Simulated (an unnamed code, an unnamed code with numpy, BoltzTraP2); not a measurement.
# MgZnTe2 (invented, CuAu-ordered zincblende type): Seebeck coefficient, 600 K against p-type doping, fitted and tested on a withheld row

System: MgZnTe2 (invented, CuAu-ordered zincblende type), 1 Mg, 1 Zn and 2 Te in the cell, space group P-4m2. Cell as run: a = 4.400, b = 4.400, c = 6.319 Å, angles 90.0, 90.0, 90.0°, 4 atoms. From the study “Band extrema and thermoelectric coefficients of MgZnTe2 (invented, CuAu-ordered zincblende type)”.

Method: DFT PBEsol, scalar-relativistic, plane waves, PAW (unnamed code). Settings shared by all rows: cutoff 420 eV. Semilocal functionals usually give gaps that are too small, and light masses that are too light along with them. Spin–orbit coupling is left out, which can shift and split bands of the heavier elements. The structure was built on a prototype and is not known to exist; its stability against other structures was not tested.

Boltzmann transport in rigid bands with a constant relaxation time, without phonon drag. Mean of the diagonal.

The table, with one value held back:

```csv
p-type doping (cm⁻³),"Seebeck coefficient, 600 K (μV/K)"
1.000e17,884.6
1.000e18,686.2
3.000e18,?
1.000e19,488.2
3.000e19,394.3
1.000e20,293.3
3.000e20,205.1
1.000e21,119.3
```

Choose a law, fit it, and give the withheld Seebeck coefficient, 600 K (p-type doping = 3.000e18 cm⁻³).

**Law.** For a non-degenerate semiconductor the Seebeck coefficient moves by (k/e) ln 10 = 198 μV/K for each decade of carriers, a straight line in log10 n. Only rows with |S| over 200 μV/K (a picked bound, near the onset of degeneracy) and past any maximum of |S| are used. In symbols, S = c0 + c1 log10 n, with Seebeck coefficient, 600 K in μV/K.

**Fit.** Least squares on 6 rows: the means are 18.9923 for log10 n and 491.95 for the value; the sums about the means are Sxx = 8.40871 and Sxy = -1648.46. So c1 = Sxy/Sxx = -196.042 and c0 = 491.95 − c1 × 18.9923 = 4215.24.

```csv
p-type doping (cm⁻³),log10 n,computed,fit,computed − fit
1.000e17,17,884.6,882.53,2.07
1.000e18,18,686.2,686.48,-0.28
1.000e19,19,488.2,490.44,-2.24
3.000e19,19.477,394.3,396.93,-2.63
1.000e20,20,293.3,294.40,-1.10
3.000e20,20.477,205.1,200.89,4.21
```

The slope is -196 μV/K a decade, 99 % of the non-degenerate 198.

**Prediction.** At p-type doping = 3.000e18 cm⁻³, log10 n = 18.477, so the law predicts 592.97 μV/K. The computed value is 591.6 μV/K, 1.37 below the prediction (0.2 % of it). The row lies between fitted rows, so this is an interpolation. The miss is smaller than the rms residual of the fit, 2.42.

Measured cost of this study's runs, whether or not they are used above (unnamed code, PBEsol, MgZnTe2, 4 atoms, cutoff 420 eV), all on 2 threads of Intel Xeon Platinum 8259CL at 2.50GHz (Skylake/Cascade Lake), shared host:

| run | k-mesh | dense mesh | runs | wall time |
| --- | --- | --- | --- | --- |
| SCF | 4×4×4 | – | 1 | 3.8 s |
| cell relaxation | 4×4×4 | – | 1 | 15 s |
| cell relaxation | 6×6×6 | – | 2 | 37 to 44 s each |
| SCF, dense-mesh levels and bands, from a saved state | 6×6×6 | 14×14×10 | 1 | 43 s |
| SCF and states at listed k-points, from a saved state | 6×6×6 | – | 3 | 10 to 41 s each |

[Launcher and loader lines and one remark on files are left out of these logs.]

[Logs are printed without paths, hosts, clocks, repeated set-up lines and the standing remarks that a program may print on its own settings, such as how far it seeks lower states.]

[Hosts, paths, dates, database ids (printed as entryN), source tags and the programs' standing remarks are cut or masked in the printed files.]
